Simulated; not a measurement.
## MoSi2N4 under honeycomb AsN, AA: dipole of the cell against applied field, fitted and tested on a withheld row

System: MoSi2N4 under honeycomb AsN, AA, 5 N, 2 Si, 1 Mo and 1 As in the cell. Cell as run: a = 2.896, b = 2.896, c = 28.882 Å, angles 90.0, 90.0, 120.0°, 9 atoms. From the study “Stack of MoSi2N4 under honeycomb AsN, unshifted in a perpendicular field”.

Method: plane-wave DFT, PBE-D4, built-in PAW; response to a field along the normal, atoms held. The program's warnings: xc potential rough in thin density. Semilocal functionals give gaps that are too small, and excitons are not included. Spin-orbit coupling is left out, which matters for the bands of elements this heavy. The outer anions sit over the metal atoms, one of several polytypes of such layers and not the lowest for every compound.

Results; the value marked ? is withheld:

```
applied field (V/Å)  dipole of the cell (e·Å)
               -0.2                   -0.0339
               -0.1                    0.0165
                  0                    0.0662
                0.1                    0.1145
                0.2                    0.1600
               0.35                         ?
```

**Question.** What dipole of the cell should the row at applied field = 0.35 V/Å hold? Fit a suitable law to the other rows.

**Law.** In a weak field the induced dipole is proportional to the field, so the points should lie on a straight line whose intercept is the permanent dipole. In symbols, p = c0 + c1 F, with dipole of the cell in e·Å.

**Fit.** Least squares on 5 rows: the means are -5.5511e-18 for F and 0.06466 for the value; the sums about the means are Sxx = 0.1 and Sxy = 0.04858. So c1 = Sxy/Sxx = 0.4858 and c0 = 0.06466 − c1 × (-5.5511e-18) = 0.06466.

```
applied field (V/Å)  computed       fit  computed − fit
               -0.2   -0.0339  -0.03250        -0.00140
               -0.1    0.0165   0.01608         0.00042
                  0    0.0662   0.06466         0.00154
                0.1    0.1145   0.11324         0.00126
                0.2    0.1600   0.16182        -0.00182
```

The slope, 0.486 e Å²/V, is the response of the cell; times 14.40 eV Å it is a polarisability volume α of 7 Å³. Over the cell's area of 7.262 Å², 4πα/A = 12.1 Å, which in a slab model is d (1 − 1/ε).

**Prediction.** At applied field = 0.35 V/Å the law predicts 0.23469 e·Å. The computed value is 0.2262 e·Å, 0.00849 below the prediction (3.6 % of it). The row lies beyond the fitted rows, so this is an extrapolation. The miss is 6.2 times the rms residual of the fit, 0.00137.

So the prediction fails: the law follows the fitted rows but not this one.

Wall times in the study that this comes from, which may hold more runs than are used here (PBE-D4, Si2MoAsN5, 9 atoms, k-mesh 18×18×1, cutoff 420 eV), all on 4 threads of Arm Neoverse V2, shared host:

| run | runs | wall time |
| --- | --- | --- |
| SCF, bands and DOS | 2 | 33 to 35 s each |
| SCF and bands | 4 | 18 to 19 s each |

[Logs are printed without paths, hosts, clocks, repeated set-up lines and the standing remarks that a program may print on its own settings, such as how far it seeks lower states.]

[Hosts, paths, dates, database ids (printed as entryN), source tags and the programs' standing remarks are cut or masked in the printed files.]

[Maps of the electrostatic potential energy from the program leave out the sawtooth potential of an applied field or a dipole correction, so their vacuum need not be flat; planar profiles and work functions include it.]
